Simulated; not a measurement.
## What other settings do to the phonons of Tl2S (model cell, started as antifluorite)

Which inputs matter for the phonons of Tl2S (model cell, started as antifluorite), and which break the run?

Method: DFT LDA, scalar-relativistic, plane waves, PAW.

The structure was built from a prototype and need not be the compound's stable phase.

## 1. Set-up

It takes space group Fm-3m (No. 225, cubic). The conventional cell has a = 7.029 Å, b = 7.029 Å, c = 7.029 Å, α = 90.00°, β = 90.00°, γ = 90.00°. S has 8 Tl at 3.04 Å nearest. Tl has 4 S at 3.04 Å nearest. Farther neighbours and most contacts between anions are not listed.

## 2. Response at finite wavevector

The cell comes from relaxations at this level that are not shown. Stability and thermal properties need the whole zone. Linear response on a 2×2×2 q mesh gives force constants as far as a supercell of that size would.

Input file input.yaml:

```yaml
crystal:
  lattice:
    - [0.0, 3.5145152509, 3.5145152509]
    - [3.5145152509, 0.0, 3.5145152509]
    - [3.5145152509, 3.5145152509, 0.0]
  atoms:
    - { symbol: S, position: [0.0, 0.0, 0.0] }
    - { symbol: Tl, position: [0.25, 0.25, 0.25] }
    - { symbol: Tl, position: [0.75, 0.75, 0.75] }
kpoints:
  mp_grid: { grid: [8, 8, 8] }
hamiltonian:
  xc: lda
scf:
  occupations: { method: gaussian, width: 0.01 }
output:
  eigenvalues: true
phonons:
  method: dfpt
  qmesh: [2, 2, 2]
  temperatures: { t_max: 1000, t_step: 50 }
  qpath:
    path:
      - [[0.0, 0.0, 0.0], [0.5, 0.0, 0.5], [0.625, 0.25, 0.625]]
      - [[0.375, 0.375, 0.75], [0.0, 0.0, 0.0], [0.5, 0.5, 0.5], [0.5, 0.25, 0.75], [0.5, 0.0, 0.5]]
    npoints: 10
```

Started as:

```bash
$ dft run input.yaml --threads 4 --pin off --max-ram 7168MiB --backend cpu --events-out ev --progress --plain --runs-dir out
```

Numbers of over 12 decimals in the logs are rounded to 6 here.

The program printed:

```text
Warning: phonons: the dynamical matrix that this run interpolates holds no multipole term above the dipole-dipole one, and a site of this crystal is no centre of inversion, so its interpolated transverse optical and acoustic branches and sound speeds can stay off near Gamma, and the density of states and the thermodynamics with them. What a run solves at a wave vector of phonons.qpoints, Gamma apart, where the deck admits one, is free of this, and under fd what a larger phonons.supercell samples
Engine: dft, x86_64-unknown-linux-gnu
Pseudopotentials: kind: paw
Pseudopotential: S, paw, valence charge 6, recommended cutoff 420 eV (normal), S.paw
Pseudopotential: Tl, paw, valence charge 13, recommended cutoff 420 eV (normal), Tl.paw
Functional definition: SPW92
  exchange = slater_x
  correlation = pw_c
Crystal: 3 atoms, lattice volume = 86.821 Å³
Basis set: ecut = 420 eV, 1687 PW (Γ), exchange–correlation on 72×72×72 points (8 copies of the dense FFT grid, shifted against one another)
Bands: 20, of which v1, the nominal top of the filled ones, is band 16 counted from 1 (15 counted from 0)
Symmetry: 48 space group operations
k-points: 29 of 512
Non-local potential: S, projectors of the file, l = 0: 2, l = 1: 2, l = 2: 2
Non-local potential: Tl, projectors of the file, l = 0: 2, l = 1: 2, l = 2: 2, l = 3: 1
PAW form: soft (Blöchl's): semilocal exchange-correlation on the pseudo side does not see the compensation charge
PAW frozen core: S, regenerated for the run's functional, and the local potential with it (the file was generated under x = pbe(κ = 0.804, μ = 0.219515), c = pbe(β = 0.066725))
PAW frozen core: Tl, regenerated for the run's functional, and the local potential with it (the file was generated under x = pbe(κ = 0.804, μ = 0.219515), c = pbe(β = 0.066725))
PAW one-centre angular grid: S, 110 points (default); XC on 64 Gauss nodes
PAW one-centre angular grid: Tl, 590 points (default); XC on 64 Gauss nodes
Initial density: superposition of atomic densities (neutral atoms: chi_scale 0, normalization atom), corrected by the library's trained network
Initial wavefunctions: pseudopotential atomic-orbital guess
Functional: x = slater, c = lda
SCF iter   1: F=—  HF=-23163.174534 eV  |F-HF|=—  |Δ(HF+E_count)|=         —  Δρ=7.33e-3  dr2=8.65e-2  ethr=1.77e-3  ⟨swp⟩=5.8  Hψ=2724  notcnv=0
preconditioner: auto → none  [insulator: Δε(μ)=0.108 eV  Ē_g=11.613 eV  σ=0.010 eV  W_gap=1.00  n_scr=14 (ndim 8)  ℏωp=22.5 eV  f_vac=0.062  D(μ)=0.00/eV (n_scr^D=0)  ε∞_Penn≈4.8]
SCF iter   2: F=—  HF=-23163.158491 eV  |F-HF|=—  |Δ(HF+E_count)|=   1.60e-2  Δρ=4.69e-3  dr2=3.73e-2  ethr=2.70e-4  ⟨swp⟩=2.5  Hψ=1412  notcnv=0
SCF iter   3: F=—  HF=-23163.149155 eV  |F-HF|=—  |Δ(HF+E_count)|=   9.34e-3  Δρ=1.16e-3  dr2=1.08e-3  ethr=1.16e-4  ⟨swp⟩=2.0  Hψ=837  notcnv=0
SCF iter   4: F=—  HF=-23163.148880 eV  |F-HF|=—  |Δ(HF+E_count)|=   2.75e-4  Δρ=4.26e-4  dr2=8.04e-5  ethr=3.38e-6  ⟨swp⟩=1.4  Hψ=599  notcnv=0
SCF iter   5: F=—  HF=-23163.148854 eV  |F-HF|=—  |Δ(HF+E_count)|=   2.57e-5  Δρ=3.56e-5  dr2=5.36e-7  ethr=2.51e-7  ⟨swp⟩=2.2  Hψ=997  notcnv=0
SCF iter   6: F=—  HF=-23163.148856 eV  |F-HF|=—  |Δ(HF+E_count)|=   1.39e-6  Δρ=2.97e-6  dr2=5.44e-9  ethr=1.68e-9  ⟨swp⟩=1.7  Hψ=629  notcnv=0
SCF iter   7: F=—  HF=-23163.148856 eV  |F-HF|=—  |Δ(HF+E_count)|=   1.06e-9  Δρ=6.57e-7  dr2=1.50e-10  ethr=1.70e-11  ⟨swp⟩=2.0  Hψ=1008  notcnv=0
SCF iter   8: F=-23163.148856 eV  HF=-23163.148856 eV  |F-HF|=3.64e-12  |Δ(HF+E_count)|=  2.91e-11  Δρ=4.40e-8  dr2=9.00e-13  ethr=1.00e-12  ⟨swp⟩=5.1  Hψ=2558  notcnv=0
SCF 1 converged in 8 iterations: F = -23163.148856 eV  dr2 = 9.00e-13
  greatest PAW one-centre occupation: 0.964 electrons in one spin orbital (limit 2), on the Tl atom at site 2 (counted from 0), in its partial waves of l = 2
Initial density: read from a saved state, or passed on in memory by an earlier SCF of this step, an earlier step, the calling program or the single point that the run made first
iter 1 solved again at ethr=3.30e-8 eV; its pass at ethr=3.10e-3 eV (dr2=1.05e-5 eV) is discarded
SCF iter   1: F=—  HF=-23163.148859 eV  |F-HF|=—  |Δ(HF+E_count)|=         —  Δρ=4.81e-7  dr2=2.50e-10  ethr=3.30e-8  ⟨swp⟩=3.2  Hψ=4428  notcnv=0
eigensolver tolerance schedule: the retry pair's looser diagonalisation over-reported the residual by 42246.32 of it (diagonalisation noise at 0.82 of the residual, at the tolerance the schedule requests for it); recorded, not acted on — ethr = c·dr2/N_el stays at c = 1.0e-1
preconditioner: auto → none  [insulator: Δε(μ)=0.081 eV  Ē_g=11.674 eV  σ=0.010 eV  W_gap=1.00  n_scr=14 (ndim 8)  ℏωp=22.5 eV  f_vac=0.059  D(μ)=0.00/eV (n_scr^D=0)  ε∞_Penn≈4.7]
[...]
SCF 2 converged in 5 iterations: F = -23163.148856 eV  dr2 = 7.62e-12
k-points: 59 of 512 (irreducible under 8 space group operations, time reversal used)
[...]
eigensolver tolerance schedule: the retry pair's looser diagonalisation over-reported the residual by 226236.95 of it (diagonalisation noise at an unbounded share of the residual, at the tolerance the schedule requests for it); recorded, not acted on — ethr = c·dr2/N_el stays at c = 1.0e-1
preconditioner: auto → none  [insulator: Δε(μ)=0.081 eV  Ē_g=11.674 eV  n_scr=14 (ndim 8)  ℏωp=22.5 eV  f_vac=0.059  ε∞_Penn≈4.7]
[...]
SCF 3 converged in 3 iterations: F = -23163.148856 eV  dr2 = 1.31e-11
NSCF: frozen V_eff on 59 k-points
NSCF: frozen V_eff on 59 k-points
[...]
DFPT response loops at Γ: preconditioner auto → Resta (q_TF=auto, 2.310 Å⁻¹)  ε∞=27.2 (no band partly filled); β = 1.00, the filter's whole step (`scf.mixing.beta` (0.50) is not read by the response loops at its default; to damp them type it under 1.00, their step now; it binds the ground state too); Broyden in place of MSR1
k-points: 349 of 4096 (irreducible under 8 space group operations, time reversal used)
[...]
preconditioner: auto → none  [insulator: Δε(μ)=0.005 eV  Ē_g=11.669 eV  n_scr=14 (ndim 8)  ℏωp=22.5 eV  f_vac=0.059  ε∞_Penn≈4.7]
[...]
SCF iter  99: F=—  HF=-23163.148617 eV  |F-HF|=—  |Δ(HF+E_count)|=   4.47e-6  Δρ=2.07e-4  dr2=9.70e-5  ethr=2.57e-8  ⟨swp⟩=1.0  Hψ=15356  notcnv=0  recentre
SCF iter 100: F=—  HF=-23163.148617 eV  |F-HF|=—  |Δ(HF+E_count)|=   5.71e-7  Δρ=2.04e-4  dr2=9.46e-5  ethr=2.57e-8  ⟨swp⟩=1.0  Hψ=15356  notcnv=0
iter 1 solved again at ethr=2.22e-8 eV; its pass at ethr=3.10e-3 eV (dr2=7.11e-6 eV) is discarded
[...]
NSCF: frozen V_eff on 59 k-points
NSCF: frozen V_eff on 59 k-points
[...]
DFPT response loops at Γ: mixed as the last ones told, above
── the response to a field inside a basis, on 14×14×14 k-points: an SCF that follows is theirs, and a resumed run solves both again ──
Bands: 17, of which v1, the nominal top of the filled ones, is band 16 counted from 1 (15 counted from 0)
k-points: 280 of 2744 (irreducible under 12 space group operations)
Initial density: handed on by an earlier stage of this run
Initial wavefunctions: pseudopotential atomic-orbital guess (no wavefunctions were taken with the density)
Eigensolver: Dense (280 Hₖ)
SCF iter   1: F=—  HF=-23163.146957 eV  |F-HF|=—  |Δ(HF+E_count)|=         —  Δρ=3.11e-4  dr2=2.21e-4  ethr=1.00e-1
preconditioner: auto → none  [insulator: Δε(μ)=0.163 eV  Ē_g=10.127 eV  n_scr=14 (ndim 8)  ℏωp=22.5 eV  f_vac=0.059  ε∞_Penn≈6.0]
SCF iter   2: F=—  HF=-23163.146940 eV  |F-HF|=—  |Δ(HF+E_count)|=   1.64e-5  Δρ=2.73e-4  dr2=1.40e-4  ethr=6.90e-7
SCF iter   3: F=—  HF=-23163.146907 eV  |F-HF|=—  |Δ(HF+E_count)|=   3.34e-5  Δρ=5.06e-5  dr2=2.94e-6  ethr=4.36e-7
SCF iter   4: F=-23163.146907 eV  HF=-23163.146907 eV  |F-HF|=1.58e-8  |Δ(HF+E_count)|=   2.70e-7  Δρ=6.97e-6  dr2=5.66e-8  ethr=9.19e-9
SCF 1 converged in 4 iterations: F = -23163.146907 eV  dr2 = 5.66e-8
  greatest PAW one-centre occupation: 0.964 electrons in one spin orbital (limit 2), on the Tl atom at site 1 (counted from 0), in its partial waves of l = 2
DFPT response loops at Γ: preconditioner auto → Resta (q_TF=auto, 2.310 Å⁻¹)  ε∞=19.2 (no band partly filled); β = 1.00, the filter's whole step (`scf.mixing.beta` (0.50) is not read by the response loops at its default; to damp them type it under 1.00, their step now; it binds the ground state too); Broyden in place of MSR1
NSCF: frozen V_eff on 29 k-points
NSCF: frozen V_eff on 59 k-points
DFPT response loops at q = (0, 0, 0) (fractional): preconditioner auto → Resta (q_TF=auto, 2.310 Å⁻¹)  ε∞=27.2 (no band partly filled); β = 1.00, the filter's whole step (`scf.mixing.beta` (0.50) is not read by the response loops at its default; to damp them type it under 1.00, their step now; it binds the ground state too); Broyden in place of MSR1
NSCF: frozen V_eff on 300 k-points
DFPT response loops at q = (0, 0, -0.5) (fractional): mixed as the last ones told, above
NSCF: frozen V_eff on 190 k-points
DFPT response loops at q = (0, -0.5, -0.5) (fractional): mixed as the last ones told, above
SCF converged after 8 iterations
Free energy (F): -23163.148856 eV
Harris-Foulkes:  -23163.148856 eV  (|F-HF|=3.64e-12)
Internal energy: -23163.148856 eV  (E = F + TS)
E sigma→0 (E₀):  -23163.148856 eV
Fermi energy:    7.514179 eV
--- Per-component energies (eV) ---
  E_band       = -43.601206
  E_kinetic    = 771.079129
  E_local      = -2158.821809  (includes V_loc(G=0)·N_el)
  E_nonlocal   = 673.439873
  E_hartree    = 797.721846
  E_xc         = -554.474410
  E_vxc        = -374.031625  (∫ρ·V_xc dr)
  E_paw        = -20301.997343  (= ΣΔE_a)
  E_vpaw       = -550.710537  (= ΣTr[D̂ρ^β])
  E_aug_tail   = 0.000066  (compensation charges beyond the density's cutoff)
  E_ewald      = -2389.966284
  E_core_change = -0.129924  (= ΣΔE_core)
  E_smearing   = -0.000000  (= −TS)
  E_closure    = -0.000000  (closes the sum)
  Σ components = -23163.148856   (vs F -23163.148856, Δ=0.00e0)
--- Band table (eV; the first three rows and the last of 29) ---
  k-point 0: bands = [... 12 lower, 4.8451, 5.3277, 5.3277, 5.3277, 8.4456, 8.4456, 8.4456, 13.1696]
  k-point 1: bands = [... 12 lower, 4.2617, 5.2317, 5.2317, 5.5048, 8.6517, 8.6517, 9.2235, 12.6149]
  k-point 2: bands = [... 12 lower, 3.1902, 5.0380, 5.0380, 6.2048, 9.0748, 9.0748, 10.2058, 12.2470]
  k-point 28: bands = [... 12 lower, 1.0841, 3.6286, 6.5231, 6.5231, 8.2640, 8.9758, 11.8788, 11.8788]
--- Phonons (Γ-DFPT): 2 representative perturbations + reference (Σ response iterations 6) ---
  ASR residual: 6.152e-5 → 0.000e0 eV/Å²; symmetrization residual: 8.618e-6 eV/Å²
  ASR residual per site (eV/Å²): 2.59e-5 6.15e-5 6.15e-5
  Γ frequencies (cm⁻¹): 0.00 0.00 0.00 65.49 65.49 65.49 140.97 140.97 140.97
  Unit cell's response to a homogeneous field: 3 representative field directions (Σ response iterations 18)
  ε∞ (high-frequency dielectric tensor):
       55.575624     0.000000     0.000000
        0.000000    55.575624    -0.000000
        0.000000    -0.000000    55.575624
  ε⁰ (static dielectric tensor): not given — the deck does not say what the cell's rigid motions are, and on a molecule in a box or a wire the rigid rotations would enter the sum over the modes at Γ. For a crystal or a slab, whose only rigid motions are the translations, set phonons.rigid_motions: translations.
  Born effective charges Z* (e; rows j = field, columns β = displacement):
    site 0:
        -3.74366   -0.00000   -0.00000
         0.00000   -3.74366    0.00000
         0.00000    0.00000   -3.74366
    site 1:
         1.87183    0.00000   -0.00000
        -0.00000    1.87183    0.00000
        -0.00000   -0.00000    1.87183
    site 2:
         1.87183    0.00000    0.00000
        -0.00000    1.87183   -0.00000
         0.00000    0.00000    1.87183
  Z* charge neutrality: 4.384e-2 e pre-enforcement
  solved inside a basis spanned on the 8×8×8 k-mesh, on 14×14×14 k-points, which do not settle them: ε∞ is read to err by 1.5e3, Z* by 1.0e2 e; Z* is corrected for what the basis lacks
  optical modes at Γ without the LO–TO term, one row a degenerate level:
      ω (cm⁻¹)  modes    IR ((D/Å)²/amu)
         65.49      3             0.0000
        140.97      3            32.6292
  optical modes at Γ + LO–TO along q̂ = [1.0000, 0.0000, 0.0000]:
      ω (cm⁻¹)  modes    IR ((D/Å)²/amu)
         65.49      3             0.0000
        140.97      2            21.7528
        157.10      1            10.8764
  optical modes at Γ + LO–TO along q̂ = [0.0000, 1.0000, 0.0000]:
      ω (cm⁻¹)  modes    IR ((D/Å)²/amu)
         65.49      3             0.0000
        140.97      2            21.7528
        157.10      1            10.8764
  optical modes at Γ + LO–TO along q̂ = [0.0000, 0.0000, 1.0000]:
      ω (cm⁻¹)  modes    IR ((D/Å)²/amu)
         65.49      3             0.0000
        140.97      2            21.7528
        157.10      1            10.8764
--- Phonons (arbitrary-q DFPT): 3 irreducible q on the 2×2×2 mesh ---
  q = [0.0000, 0.0000, 0.0000] (star 1, of the zone-centre solve; hermiticity 7.93e-6, symmetrization 4.41e-12): -0.00 -0.00 0.00 65.49 65.49 65.49 140.97 140.97 140.97
  q = [0.0000, 0.0000, -0.5000] (star 4, 2 solved perturbations on 150 of 512 k-point pairs; hermiticity 1.06e-5, symmetrization 3.66e-12): 20.49 20.49 52.93 54.65 54.65 65.83 109.82 128.63 128.63
  q = [0.0000, -0.5000, -0.5000] (star 3, 4 solved perturbations in 308 linear systems a pass and spin channel, the states on 95 of 512 k-point pairs; hermiticity 6.33e-6, symmetrization 3.07e-13): -63.76 -63.76 35.32 38.23 38.23 74.55 97.35 97.35 167.32
  sum rule: each row above includes the acoustic sum rule's correction from the zone centre's row sums; it moved no ω² by more than (0.47 cm⁻¹)²
  mesh force constants: q→R imaginary residual 3.76e-17; ASR residual 6.152e-5 → 0.000e0 eV/Å²; symmetrization residual 2.665e-15 eV/Å²
  interpolated dispersion: 63 rows × 9 modes
  density of states and harmonic sums: on the 16×16×16 q-mesh, interpolated from the force constants of a 2×2×2 supercell (with the dipole–dipole term)
  largest difference from the sums on the solved wave vectors: F 2.74e-2 eV, S 3.21e-5 and C_V 5.79e-6 eV/K
  zero-point energy: 0.037099 eV/cell   skipped modes (ω ≤ 0): 157, of them read as no rigid motion or as one in doubt: 154 (1.069e0 modes/cell left out, lowest -63.76 cm⁻¹)   left out of the sums: 1.19e-1 of the cell's modes: C_V's classical limit lies that fraction below 3 k_B per atom; for a crystal, a wire or a layer, F and S can be off by more, and a phonons.interpolated_qmesh denser along its periods is the remedy for the sampling
```

It took 4.7 min on 4 threads of AMD EPYC 7R43, shared host; peak memory 1.2 GiB; 14 min of CPU time.

In the SCF lines HF is the Harris–Foulkes energy and dr2 the Hartree energy of the density residual, in eV; the loop may stop once dr2 is under the threshold and the program's other checks hold. Hψ counts applications of the Hamiltonian.

This step gave:

```yaml
gap_on_the_k_mesh: 0.08124 eV
volume_per_atom: 28.94 Å³
sum_rule_residual_before_enforcement: 6.15e-5 eV/Å²
miss_of_the_charge_sum_rule: 0.04384 e
estimated_error_of_the_dielectric_tensor: 1513
estimated_error_of_the_born_charges: 103.8 e
lowest_frequency_on_the_path: -63.76 cm⁻¹
point_group: m-3m
highest_frequency_on_the_path_or_at_a_solved_wavevector: 167.3 cm⁻¹
highest_optical_mode_at_the_zone_centre_no_lo_to_term: 141.0 cm⁻¹
lowest_optical_zone_centre_mode: 65.49 cm⁻¹
mean_high_frequency_dielectric_constant: 55.58
largest_born_charge_third_of_the_trace: -3.744 e
top_of_the_zone_centre_spectrum_with_the_field: 157.1 cm⁻¹
lowest_mode_on_the_q_mesh_acoustic_modes_at_gamma_apart: -63.76 cm⁻¹
```

Frequencies (cm⁻¹) solved at each irreducible wavevector; negative means imaginary. Frequencies by wavevector, by row:

| q in reciprocal lattice units | star | mode 1 | mode 2 | mode 3 | mode 4 | mode 5 | mode 6 | mode 7 | mode 8 | mode 9 |
| --- | --- | --- | --- | --- | --- | --- | --- | --- | --- | --- |
| 0 0 0 | 1 | 0 | 0 | 0 | 65.5 | 65.5 | 65.5 | 141 | 141 | 141 |
| 0 0 -0.5 | 4 | 20.5 | 20.5 | 52.9 | 54.6 | 54.6 | 65.8 | 109.8 | 128.6 | 128.6 |
| 0 -0.5 -0.5 | 3 | -63.8 | -63.8 | 35.3 | 38.2 | 38.2 | 74.5 | 97.3 | 97.3 | 167.3 |

Symmetry leaves 3 wavevectors to solve. The lowest mode among them, the acoustic zeros apart, lies at q = (0, -0.5, -0.5) and is imaginary, 63.8i cm⁻¹, so the energy falls along it.

## 3. Test: listed wavevectors

The change under test: listed wavevectors. Wavevectors can be solved one by one, with no interpolation.

input.yaml, the sections that differ from step 2:

```yaml
phonons:
  method: dfpt
  qpoints: [[0.5, 0, 0], [0.5, 0.5, 0], [0.25, 0, 0]]
# crystal, kpoints, hamiltonian, scf, output: as in step 2
```

The program printed:

```text
[...]
Crystal: 3 atoms, lattice volume = 86.821 Å³
Basis set: ecut = 420 eV, 1687 PW (Γ), exchange–correlation on 72×72×72 points (8 copies of the dense FFT grid, shifted against one another)
Bands: 20, of which v1, the nominal top of the filled ones, is band 16 counted from 1 (15 counted from 0)
Symmetry: 48 space group operations
k-points: 29 of 512
[...]
SCF iter   1: F=—  HF=-23163.174534 eV  |F-HF|=—  |Δ(HF+E_count)|=         —  Δρ=7.33e-3  dr2=8.65e-2  ethr=1.77e-3  ⟨swp⟩=5.8  Hψ=2724  notcnv=0
[...]
SCF iter   8: F=-23163.148856 eV  HF=-23163.148856 eV  |F-HF|=3.64e-12  |Δ(HF+E_count)|=  2.91e-11  Δρ=4.40e-8  dr2=9.00e-13  ethr=1.00e-12  ⟨swp⟩=5.1  Hψ=2558  notcnv=0
SCF 1 converged in 8 iterations: F = -23163.148856 eV  dr2 = 9.00e-13
[...]
NSCF: frozen V_eff on 29 k-points
[...]
SCF converged after 8 iterations
Free energy (F): -23163.148856 eV
[...]
Internal energy: -23163.148856 eV  (E = F + TS)
E sigma→0 (E₀):  -23163.148856 eV
Fermi energy:    7.514179 eV
[...]
--- Band table (eV; the first three rows and the last of 29) ---
  k-point 0: bands = [... 12 lower, 4.8451, 5.3277, 5.3277, 5.3277, 8.4456, 8.4456, 8.4456, 13.1696]
  k-point 1: bands = [... 12 lower, 4.2617, 5.2317, 5.2317, 5.5048, 8.6517, 8.6517, 9.2235, 12.6149]
  k-point 2: bands = [... 12 lower, 3.1902, 5.0380, 5.0380, 6.2048, 9.0748, 9.0748, 10.2058, 12.2470]
  k-point 28: bands = [... 12 lower, 1.0841, 3.6286, 6.5231, 6.5231, 8.2640, 8.9758, 11.8788, 11.8788]
[...]
ASR residual: 6.152e-5 → 0.000e0 eV/Å²; symmetrization residual: 8.618e-6 eV/Å²
  ASR residual per site (eV/Å²): 2.59e-5 6.15e-5 6.15e-5
  Γ frequencies (cm⁻¹): 0.00 0.00 0.00 65.49 65.49 65.49 140.97 140.97 140.97
  non-analytic LO–TO correction: not included (Born effective charges unavailable; polar crystals: no LO–TO splitting at Γ)
--- Phonons (arbitrary-q DFPT): 3 explicit q-points ---
  q = [0.5, 0, 0] (2 solved perturbations on 150 of 512 k-point pairs; hermiticity 1.07e-5, symmetrization 9.53e-12): 20.49 20.49 52.93 54.65 54.65 65.83 109.82 128.63 128.63
  q = [0.5, 0.5, 0] (4 solved perturbations in 308 linear systems a pass and spin channel, the states on 95 of 512 k-point pairs; hermiticity 7.28e-6, symmetrization 3.44e-12): -63.76 -63.76 35.32 38.23 38.23 74.55 97.35 97.35 167.32
[...]
```

Wall time 1.8 min (4 threads); peak memory 1.3 GiB.

Frequencies (cm⁻¹) solved at each listed wavevector; negative means imaginary. Points related by symmetry give equal rows. Frequencies by wavevector, by row:

| q in reciprocal lattice units | mode 1 | mode 2 | mode 3 | mode 4 | mode 5 | mode 6 | mode 7 | mode 8 | mode 9 |
| --- | --- | --- | --- | --- | --- | --- | --- | --- | --- |
| 0.5 0 0 | 20.5 | 20.5 | 52.9 | 54.6 | 54.6 | 65.8 | 109.8 | 128.6 | 128.6 |
| 0.5 0.5 0 | -63.8 | -63.8 | 35.3 | 38.2 | 38.2 | 74.5 | 97.3 | 97.3 | 167.3 |
| 0.25 0 0 | 11.7 | 11.7 | 39.5 | 60 | 61.5 | 61.5 | 141.7 | 141.7 | 155.6 |

Without the LO-TO term. Patterns of degenerate modes are one choice out of their space. The modes at Γ (shares of kinetic energy by element, %):

| mode | frequency (cm⁻¹) | symmetry | S % | Tl % |
| --- | --- | --- | --- | --- |
| 1 | 0.0 | acoustic | 7 | 93 |
| 2 | 0.0 | acoustic | 7 | 93 |
| 3 | 0.0 | acoustic | 7 | 93 |
| 4 | 65.5 | T2g | 0 | 100 |
| 5 | 65.5 | T2g | 0 | 100 |
| 6 | 65.5 | T2g | 0 | 100 |
| 7 | 141.0 | T1u | 93 | 7 |
| 8 | 141.0 | T1u | 93 | 7 |
| 9 | 141.0 | T1u | 93 | 7 |

Displacements in mode 6 (65.5 cm⁻¹), the largest set to 1:
```
S1   0.00  0.00  0.00
Tl2 -0.32  1.00  0.07
Tl3  0.32 -1.00 -0.07
```

Displacements in mode 9 (141.0 cm⁻¹), the largest set to 1:
```
S1   0.00  0.00  1.00
Tl2  0.00  0.00 -0.08
Tl3  0.00  0.00 -0.08
```

Solved one by one, the lowest modes are 20.5 cm⁻¹ at q = (0.5, 0, 0), -63.8 cm⁻¹ at q = (0.5, 0.5, 0) and 11.7 cm⁻¹ at q = (0.25, 0, 0).

(Continued in part 2 of 2.)

[Logs are printed without paths, hosts, clocks, repeated set-up lines and the standing remarks that a program may print on its own settings, such as how far it seeks lower states.]

[Hosts, paths, dates, database ids (printed as entryN), source tags and the programs' standing remarks are cut or masked in the printed files.]
